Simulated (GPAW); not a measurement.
## Work function of InCl3 monolayer at several levels

Aim: the work function of both faces of InCl3 monolayer, and its spread over functionals and bases. Where a layer proves gapped, the work function hangs on where the smearing puts the Fermi level, and the band edges take its place.

Program: GPAW 26.7.0. Level of theory: GPAW, PAW setups; layer in a repeated cell with vacuum, relaxation of atoms and in-plane cell, in the first sound run; inputs show where later runs differ. Results are calculated unless marked as measured.

## Step 1: The structure

The cell holds 8 atoms: 6 Cl and 2 In. Its edges and angles: a = 6.052 Å, b = 6.052 Å, c = 16.759 Å, α = 90.0°, β = 90.0°, γ = 120.0°. Vacuum lies along c.

## Step 2: Relaxation

Forces are removed first; all later runs use this geometry.

File run.py:

```python
import json
import numpy as np
from ase import Atoms
from ase.filters import FrechetCellFilter
from ase.optimize import BFGS
from gpaw import GPAW, PW

slab = Atoms(
    ['Cl', 'Cl', 'Cl', 'In', 'In', 'Cl', 'Cl', 'Cl'],
    positions=[
        [3.87296, 0.00000, 7.00000],
        [-1.93648, 3.35408, 7.00000],
        [1.08927, 1.88667, 7.00000],
        [-0.00000, 3.49384, 8.37974],
        [3.02575, 1.74692, 8.37974],
        [2.17854, 0.00000, 9.75948],
        [-1.08927, 1.88667, 9.75948],
        [1.93648, 3.35408, 9.75948]],
    cell=[[6.0515, 0.0, 0.0], [-3.02575, 5.24075, 0.0], [0.0, 0.0, 16.7595]],
    pbc=[True, True, True])

slab.calc = GPAW(mode=PW(600), xc='PBE', kpts={'size': (6, 6, 1), 'gamma': True},
                 occupations={'name': 'fermi-dirac', 'width': 0.05}, nbands='160%',
                 convergence={'density': 1e-05}, maxiter=200,
                 symmetry={'tolerance': 1e-3}, txt='slab.txt')
result = {}
# The in-plane cell is free; stress needs a cell that repeats along all three vectors
path = []
opt = BFGS(FrechetCellFilter(slab, mask=[1, 1, 0, 0, 0, 1]), maxstep=0.2)
opt.attach(lambda: path.append((slab.get_potential_energy(), slab.positions.tolist(), slab.get_forces().tolist())))
result['relaxed'] = bool(opt.run(fmax=0.02, steps=45))
result['path'] = path
result['cell'] = slab.cell.tolist()
print('in-plane lattice', slab.cell.cellpar().round(4)[[0, 1, 5]])
energy = slab.get_potential_energy()
fermi = slab.calc.get_fermi_level()
v = slab.calc.get_electrostatic_potential().mean((0, 1)) - fermi
n = slab.calc.get_pseudo_density().mean((0, 1))
L = slab.cell[2, 2]
z = np.arange(len(v)) * L / len(v)
low, high = slab.positions[:, 2].min(), slab.positions[:, 2].max()
below, above = np.interp([low - 4.8, high + 4.8], z, v)
slopes = [np.interp(x, z, np.gradient(v, z)) for x in (low - 4.8, high + 4.8)]
eps = np.array([[slab.calc.get_eigenvalues(k, s) for k in range(len(slab.calc.get_ibz_k_points()))]
                for s in range(slab.calc.get_number_of_spins())]) - fermi
top, bottom = eps[eps < 0].max(), eps[eps > 0].min()
dipole = slab.get_dipole_moment()[2]
print(f'energy {energy:.4f} eV, Fermi level {fermi:.4f} eV, dipole {dipole:.5f} e A')
print(f'potential 4.8 A off the faces, from the Fermi level: lower {below:.4f} eV, upper {above:.4f} eV')
print(f'slope of the potential there: lower {slopes[0]:.5f}, upper {slopes[1]:.5f} eV/A')
print(f'nearest levels on the mesh: {top:.4f} and {bottom:.4f} eV')
print('magnetic moment', round(slab.get_magnetic_moment(), 3))
result.update(energy=energy, fermi=fermi, dipole=dipole, below=below, above=above, slopes=slopes, edges=[top, bottom],
              z=z.tolist(), v=v.tolist(), n=n.tolist(), positions=slab.positions.tolist(),
              forces=slab.get_forces(apply_constraint=False).tolist(), moments=slab.get_magnetic_moments().tolist())
json.dump(result, open('result.json', 'w'))
```

Run with:

```console
$ OMP_NUM_THREADS=1 OPENBLAS_NUM_THREADS=1 python run.py
```

Log:

```text
Step          Energy          fmax
BFGS:    0      -23.484891        2.431013
BFGS:    1      -24.059208        1.976308
BFGS:    2      -25.012951        0.774874
BFGS:    3      -25.075125        0.518627
BFGS:    4      -25.090601        0.417233
BFGS:    5      -25.112036        0.308329
BFGS:    6      -25.159131        0.378933
BFGS:    7      -25.226216        0.394422
BFGS:    8      -25.287788        0.281258
BFGS:    9      -25.312872        0.144154
BFGS:   10      -25.316299        0.118203
BFGS:   11      -25.317837        0.111723
BFGS:   12      -25.321186        0.103287
BFGS:   13      -25.327947        0.110815
BFGS:   14      -25.336877        0.097291
BFGS:   15      -25.343219        0.042176
BFGS:   16      -25.344665        0.008750
in-plane lattice [  6.5635   6.5635 120.    ]
energy -25.3447 eV, Fermi level -3.3837 eV, dipole -0.00051 e A
potential 4.8 A off the faces, from the Fermi level: lower 6.3548 eV, upper 6.3555 eV
slope of the potential there: lower -0.00019, upper -0.00014 eV/A
nearest levels on the mesh: -1.8629 and 1.9375 eV
magnetic moment 0.0
```

Run time: 43 min. Hardware: 1 thread of Arm Neoverse V2, shared host; peak memory 0.87 GiB.

This step gave:

```yaml
dipole_along_the_normal: -5.05e-4 e·Å
levels_nearest_the_fermi_level_on_the_mesh: -1.863, 1.938 eV from the Fermi level
```

Electrostatic potential energy of an electron (without an applied field's), less the Fermi level, planar mean against z:

```tsv
z (Å)	electrostatic potential energy of an electron (without an applied field's), less the Fermi level, planar mean (eV)
0.0	6.36
0.5	6.36
1.0	6.35
1.5	6.35
2.0	6.35
2.5	6.35
3.0	6.35
3.5	6.35
4.0	6.35
4.5	6.34
5.0	6.30
5.5	6.05
6.0	4.69
6.5	-2.07
7.0	-10.7
7.5	-1.83
8.0	-4.09
8.5	-7.02
9.0	-1.65
9.5	-5.53
10.0	-8.92
10.5	2.38
11.0	5.63
11.5	6.22
12.0	6.33
12.5	6.35
13.0	6.35
13.5	6.36
14.0	6.36
14.5	6.36
15.0	6.36
15.5	6.36
16.0	6.36
16.5	6.36
```

Table of pseudo valence density, planar mean by z:

```tsv
z (Å)	pseudo valence density, planar mean (e/Å³)
0.00	0
0.52	0
0.87	0
1.40	0
1.75	0
2.27	0
2.62	1.1e-6
3.14	7.0e-6
3.67	3.9e-5
4.02	1.3e-4
4.54	7.3e-4
4.89	0.00237
5.41	0.0142
5.76	0.0472
6.28	0.232
6.81	0.364
7.16	0.407
7.68	0.305
8.03	0.437
8.55	0.635
8.90	0.320
9.43	0.397
9.78	0.369
10.30	0.325
10.82	0.0844
11.17	0.0260
11.70	0.00429
12.05	0.00131
12.57	2.3e-4
12.92	7.1e-5
13.44	1.2e-5
13.97	2.3e-6
14.32	8.6e-7
14.84	0
15.19	0
15.71	0
16.06	0
16.58	0
```

The relaxation lowered the energy of the cell by 1.86 eV (energies extrapolated to zero smearing; the optimiser's log prints free energies). The largest force left on a free atom is 0.0071 eV/Å.

## Step 3: The slab's potential

The work function is the vacuum plateau of the electrostatic potential less the Fermi level; a dipole layer lets the two faces have plateaus of their own.

This step: GPAW, PAW setups; slab in vacuum (GPAW 26.7.0).

The cell differs from the one that the last finished run ended in (c 16.759 → 16.925 Å).

File run.py:

```python
import json
import numpy as np
from ase import Atoms
from gpaw import GPAW, PW

slab = Atoms(
    ['Cl', 'Cl', 'Cl', 'In', 'In', 'Cl', 'Cl', 'Cl'],
    positions=[
        [4.18611, 0.00000, 7.00000],
        [-2.09305, 3.62527, 7.00000],
        [1.18871, 2.05890, 7.00000],
        [0.00000, 3.78946, 8.46242],
        [3.28176, 1.89473, 8.46242],
        [2.37741, -0.00000, 9.92485],
        [-1.18871, 2.05890, 9.92485],
        [2.09305, 3.62527, 9.92485]],
    cell=[[6.56352, 0.0, 0.0], [-3.28176, 5.68417, 0.0], [0.0, 0.0, 16.9248]],
    pbc=[True, True, False])

slab.calc = GPAW(mode=PW(400), xc='PBE', kpts={'size': (6, 6, 1), 'gamma': True},
                 occupations={'name': 'fermi-dirac', 'width': 0.05}, nbands='160%',
                 convergence={'density': 1e-05}, maxiter=200,
                 poissonsolver={'dipolelayer': 'xy'},
                 symmetry={'tolerance': 1e-3}, txt='slab.txt')
result = {}
energy = slab.get_potential_energy()
fermi = slab.calc.get_fermi_level()
v = slab.calc.get_electrostatic_potential().mean((0, 1)) - fermi
n = slab.calc.get_pseudo_density().mean((0, 1))
L = slab.cell[2, 2]
z = np.arange(len(v)) * L / len(v)
low, high = slab.positions[:, 2].min(), slab.positions[:, 2].max()
below, above = np.interp([low - 4.8, high + 4.8], z, v)
slopes = [np.interp(x, z, np.gradient(v, z)) for x in (low - 4.8, high + 4.8)]
eps = np.array([[slab.calc.get_eigenvalues(k, s) for k in range(len(slab.calc.get_ibz_k_points()))]
                for s in range(slab.calc.get_number_of_spins())]) - fermi
top, bottom = eps[eps < 0].max(), eps[eps > 0].min()
dipole = slab.get_dipole_moment()[2]
print(f'energy {energy:.4f} eV, Fermi level {fermi:.4f} eV, dipole {dipole:.5f} e A')
print(f'potential 4.8 A off the faces, from the Fermi level: lower {below:.4f} eV, upper {above:.4f} eV')
print(f'slope of the potential there: lower {slopes[0]:.5f}, upper {slopes[1]:.5f} eV/A')
print(f'nearest levels on the mesh: {top:.4f} and {bottom:.4f} eV')
print('magnetic moment', round(slab.get_magnetic_moment(), 3))
result.update(energy=energy, fermi=fermi, dipole=dipole, below=below, above=above, slopes=slopes, edges=[top, bottom],
              z=z.tolist(), v=v.tolist(), n=n.tolist(), positions=slab.positions.tolist(),
              forces=slab.get_forces(apply_constraint=False).tolist(), moments=slab.get_magnetic_moments().tolist())
json.dump(result, open('result.json', 'w'))
```

Log:

```text
energy -24.8651 eV, Fermi level -3.2848 eV, dipole 0.00149 e A
potential 4.8 A off the faces, from the Fermi level: lower 6.2312 eV, upper 6.2245 eV
slope of the potential there: lower -0.00012, upper 0.00012 eV/A
nearest levels on the mesh: -1.9915 and 1.8047 eV
magnetic moment 0.0
```

Wall time 81 s (1 thread); peak memory 0.36 GiB.

Numbers from this step:

* dipole along the normal: 0.001487 e·Å
* levels nearest the Fermi level on the mesh: -1.992, 1.805 eV from the Fermi level
* upper work function: 6.224 eV
* lower work function: 6.231 eV
* upper ionisation energy: 8.216 eV

The electrostatic potential energy of an electron (without an applied field's), less the Fermi level, planar mean by z:

z (Å), electrostatic potential energy of an electron (without an applied field's), less the Fermi level, planar mean (eV) and a bar from the least value:
```
      0.0        6.2 ##############################
      0.5        6.2 ##############################
      1.0        6.2 ##############################
      1.5        6.2 ##############################
      2.0        6.2 ##############################
      2.5        6.2 ##############################
      3.0        6.2 ##############################
      3.5        6.2 ##############################
      4.0        6.2 ##############################
      4.5        6.2 ##############################
      5.0        6.2 ##############################
      5.5        6.0 ##############################
      6.0        5.0 ############################
      6.5       -0.4 ###################
      7.0      -11.2 
      7.5       -2.8 ##############
      8.0       -3.2 ##############
      8.5       -7.5 ######
      9.0       -2.4 ###############
      9.5       -4.0 ############
     10.0      -10.5 #
     10.5        1.0 #####################
     11.0        5.3 ############################
     11.5        6.0 ##############################
     12.0        6.2 ##############################
     12.5        6.2 ##############################
     13.0        6.2 ##############################
     13.5        6.2 ##############################
     14.0        6.2 ##############################
     14.5        6.2 ##############################
     15.0        6.2 ##############################
     15.5        6.2 ##############################
     16.0        6.2 ##############################
     16.5        6.2 ##############################
```

The pseudo valence density, planar mean oscillates, so the rows of the table below give means over windows of 1 Å about each position, cut where the curve ends. Its maxima inside the range that stand out by 2 % of the span (Å: e/Å³): 6.8: 0.377, 7.4: 0.400, 8.5: 0.742, 9.5: 0.400, 10.2: 0.377. Its minima: 7.0: 0.359, 7.8: 0.302, 9.1: 0.302, 9.9: 0.359.

Table of pseudo valence density, planar mean by z; means over each step:

```tsv
z (Å)	pseudo valence density, planar mean (e/Å³)
3	5.6e-6
4	1.5e-4
5	0.00426
6	0.113
7	0.369
8	0.450
9	0.428
10	0.362
11	0.0927
12	0.00349
13	1.1e-4
14	4.3e-6
```

The layer is gapped, so the Fermi level lies somewhere inside the gap, set by smearing and numerics, and these work functions are no property of the material; the band edges below the vacuum level are. The potential is flat to 1.2e-4 eV/Å where it is read, so the vacuum is wide enough.

## Step 4: Self-consistent run: xc = "revPBE"

The same geometry under revPBE, to see how far the functional moves the levels against the vacuum.

Edit run.py of step 3 so:

```diff
@@ -19,3 +19,3 @@
 
-slab.calc = GPAW(mode=PW(400), xc='PBE', kpts={'size': (6, 6, 1), 'gamma': True},
+slab.calc = GPAW(mode=PW(400), xc='revPBE', kpts={'size': (6, 6, 1), 'gamma': True},
                  occupations={'name': 'fermi-dirac', 'width': 0.05}, nbands='160%',
```

Log:

```text
energy -23.1699 eV, Fermi level -3.2005 eV, dipole 0.00149 e A
potential 4.8 A off the faces, from the Fermi level: lower 6.1465 eV, upper 6.1398 eV
slope of the potential there: lower -0.00012, upper 0.00012 eV/A
nearest levels on the mesh: -2.0068 and 1.8797 eV
magnetic moment 0.0
```

Wall time 81 s (1 thread); peak memory 0.36 GiB.

This step gave:

```
levels nearest the Fermi level on the mesh : -2.007, 1.880 eV from the Fermi level
upper work function                        : 6.140 eV
lower work function                        : 6.146 eV
upper ionisation energy                    : 8.147 eV
```

Electrostatic potential energy of an electron (without an applied field's), less the Fermi level, planar mean against z:

```tsv
z (Å)	electrostatic potential energy of an electron (without an applied field's), less the Fermi level, planar mean (eV)
0.0	6.14
0.5	6.15
1.0	6.15
1.5	6.15
2.0	6.15
2.5	6.15
3.0	6.15
3.5	6.15
4.0	6.14
4.5	6.14
5.0	6.10
5.5	5.92
6.0	4.90
6.5	-0.440
7.0	-11.3
7.5	-2.93
8.0	-3.33
8.5	-7.62
9.0	-2.52
9.5	-4.12
10.0	-10.6
10.5	0.953
11.0	5.19
11.5	5.96
12.0	6.11
12.5	6.13
13.0	6.14
13.5	6.14
14.0	6.14
14.5	6.14
15.0	6.14
15.5	6.14
16.0	6.14
16.5	6.14
```

The pseudo valence density, planar mean oscillates, so the rows of the table below give means over windows of 1 Å about each position, cut where the curve ends. Its maxima inside the range that stand out by 2 % of the span (Å: e/Å³): 6.8: 0.377, 7.4: 0.400, 8.5: 0.742, 9.5: 0.400, 10.2: 0.377. Its minima: 7.0: 0.359, 7.8: 0.302, 9.1: 0.302, 9.9: 0.359.

Pseudo valence density, planar mean against z; means over each step:

```tsv
z (Å)	pseudo valence density, planar mean (e/Å³)
3	5.9e-6
4	1.6e-4
5	0.00421
6	0.113
7	0.369
8	0.450
9	0.428
10	0.362
11	0.0927
12	0.00345
13	1.2e-4
14	4.5e-6
```

Force by atom:

```tsv
atom	x (eV/Å)	y (eV/Å)	z (eV/Å)	size
Cl1	0.065	0.000	-0.137	0.152
Cl2	-0.033	0.057	-0.137	0.152
Cl3	-0.033	-0.057	-0.137	0.152
In4	0.000	0.000	0.000	0.000
In5	0.000	0.000	0.000	0.000
Cl6	-0.065	0.000	0.137	0.152
Cl7	0.033	-0.057	0.137	0.152
Cl8	0.033	0.057	0.137	0.152
```

The highest filled level lies 2.01 eV under the Fermi level, so the ionisation energy from the upper face is 6.140 + 2.01 = 8.147 eV, against 8.216 eV in the base run.

## Step 5: Self-consistent run: xc = "RPBE"

The same geometry under RPBE, to see how far the functional moves the levels against the vacuum.

Edit run.py of step 4 so:

```diff
@@ -19,3 +19,3 @@
 
-slab.calc = GPAW(mode=PW(400), xc='revPBE', kpts={'size': (6, 6, 1), 'gamma': True},
+slab.calc = GPAW(mode=PW(400), xc='RPBE', kpts={'size': (6, 6, 1), 'gamma': True},
                  occupations={'name': 'fermi-dirac', 'width': 0.05}, nbands='160%',
```

Log:

```text
energy -23.0617 eV, Fermi level -3.2010 eV, dipole 0.00149 e A
potential 4.8 A off the faces, from the Fermi level: lower 6.1570 eV, upper 6.1502 eV
slope of the potential there: lower -0.00012, upper 0.00012 eV/A
nearest levels on the mesh: -2.0098 and 1.8899 eV
magnetic moment 0.0
```

Elapsed: 81 s, on 1 thread; peak memory 0.36 GiB.

Numbers from this step:

```
dipole along the normal                    : 0.001486 e·Å
levels nearest the Fermi level on the mesh : -2.010, 1.890 eV from the Fermi level
upper work function                        : 6.150 eV
lower work function                        : 6.157 eV
upper ionisation energy                    : 8.160 eV
```

The highest filled level lies 2.01 eV under the Fermi level, so the ionisation energy from the upper face is 6.150 + 2.01 = 8.160 eV, against 8.216 eV in the base run.

## Step 6: Self-consistent run: xc = "LDA"

The same geometry under LDA, to see how far the functional moves the levels against the vacuum.

Edit run.py of step 5 so:

```diff
@@ -19,3 +19,3 @@
 
-slab.calc = GPAW(mode=PW(400), xc='RPBE', kpts={'size': (6, 6, 1), 'gamma': True},
+slab.calc = GPAW(mode=PW(400), xc='LDA', kpts={'size': (6, 6, 1), 'gamma': True},
                  occupations={'name': 'fermi-dirac', 'width': 0.05}, nbands='160%',
```

Log:

```text
energy -28.3497 eV, Fermi level -3.5201 eV, dipole 0.00149 e A
potential 4.8 A off the faces, from the Fermi level: lower 6.4532 eV, upper 6.4465 eV
slope of the potential there: lower -0.00011, upper 0.00011 eV/A
nearest levels on the mesh: -1.9299 and 1.6455 eV
magnetic moment 0.0
```

It took 77 s on 1 thread; peak memory 0.36 GiB.

This step gave:

```yaml
dipole_along_the_normal: 0.001491 e·Å
levels_nearest_the_fermi_level_on_the_mesh: -1.930, 1.646 eV from the Fermi level
upper_work_function: 6.446 eV
lower_work_function: 6.453 eV
upper_ionisation_energy: 8.376 eV
```

The highest filled level lies 1.93 eV under the Fermi level, so the ionisation energy from the upper face is 6.446 + 1.93 = 8.376 eV, against 8.216 eV in the base run.

## Step 7: Self-consistent run: xc = "vdW-DF2"

The same geometry under vdW-DF2, to see how far the functional moves the levels against the vacuum (the van der Waals functionals take revPBE setups).

Edit run.py of step 6 so:

```diff
@@ -19,3 +19,3 @@
 
-slab.calc = GPAW(mode=PW(400), xc='LDA', kpts={'size': (6, 6, 1), 'gamma': True},
+slab.calc = GPAW(mode=PW(400), xc='vdW-DF2', kpts={'size': (6, 6, 1), 'gamma': True},
                  occupations={'name': 'fermi-dirac', 'width': 0.05}, nbands='160%',
```

Log:

```text
energy -395.7284 eV, Fermi level -3.5446 eV, dipole 0.00149 e A
potential 4.8 A off the faces, from the Fermi level: lower 6.5625 eV, upper 6.5557 eV
slope of the potential there: lower -0.00018, upper 0.00018 eV/A
nearest levels on the mesh: -2.0399 and 1.5889 eV
magnetic moment 0.0
```

The job ended after 95 s (1 thread; peak memory 0.76 GiB).

This step gave:

```
dipole along the normal                    : 0.001487 e·Å
levels nearest the Fermi level on the mesh : -2.040, 1.589 eV from the Fermi level
upper work function                        : 6.556 eV
lower work function                        : 6.562 eV
upper ionisation energy                    : 8.596 eV
```

The highest filled level lies 2.04 eV under the Fermi level, so the ionisation energy from the upper face is 6.556 + 2.04 = 8.596 eV, against 8.216 eV in the base run.

## Step 8: OptPBE vdW: xc = "optPBE-vdW"

The same geometry under optPBE-vdW, to see how far the functional moves the levels against the vacuum (the van der Waals functionals take revPBE setups).

Edit run.py of step 7 so:

```diff
@@ -19,3 +19,3 @@
 
-slab.calc = GPAW(mode=PW(400), xc='vdW-DF2', kpts={'size': (6, 6, 1), 'gamma': True},
+slab.calc = GPAW(mode=PW(400), xc='optPBE-vdW', kpts={'size': (6, 6, 1), 'gamma': True},
                  occupations={'name': 'fermi-dirac', 'width': 0.05}, nbands='160%',
```

Log:

```text
energy -88.8549 eV, Fermi level -3.3793 eV, dipole 0.00149 e A
potential 4.8 A off the faces, from the Fermi level: lower 6.3663 eV, upper 6.3596 eV
slope of the potential there: lower -0.00012, upper 0.00012 eV/A
nearest levels on the mesh: -2.0634 and 1.7168 eV
magnetic moment 0.0
```

The job ended after 1.7 min (1 thread; peak memory 0.76 GiB).

Numbers from this step:

```yaml
dipole_along_the_normal: 0.001486 e·Å
levels_nearest_the_fermi_level_on_the_mesh: -2.063, 1.717 eV from the Fermi level
upper_work_function: 6.360 eV
lower_work_function: 6.366 eV
upper_ionisation_energy: 8.423 eV
```

The highest filled level lies 2.06 eV under the Fermi level, so the ionisation energy from the upper face is 6.360 + 2.06 = 8.423 eV, against 8.216 eV in the base run.

(Part 1 of 2 ends here.)

[Logs are printed without paths, hosts, clocks, repeated set-up lines and the standing remarks that a program may print on its own settings, such as how far it seeks lower states.]

[Hosts, paths, dates, database ids (printed as entryN), source tags and the programs' standing remarks are cut or masked in the printed files.]
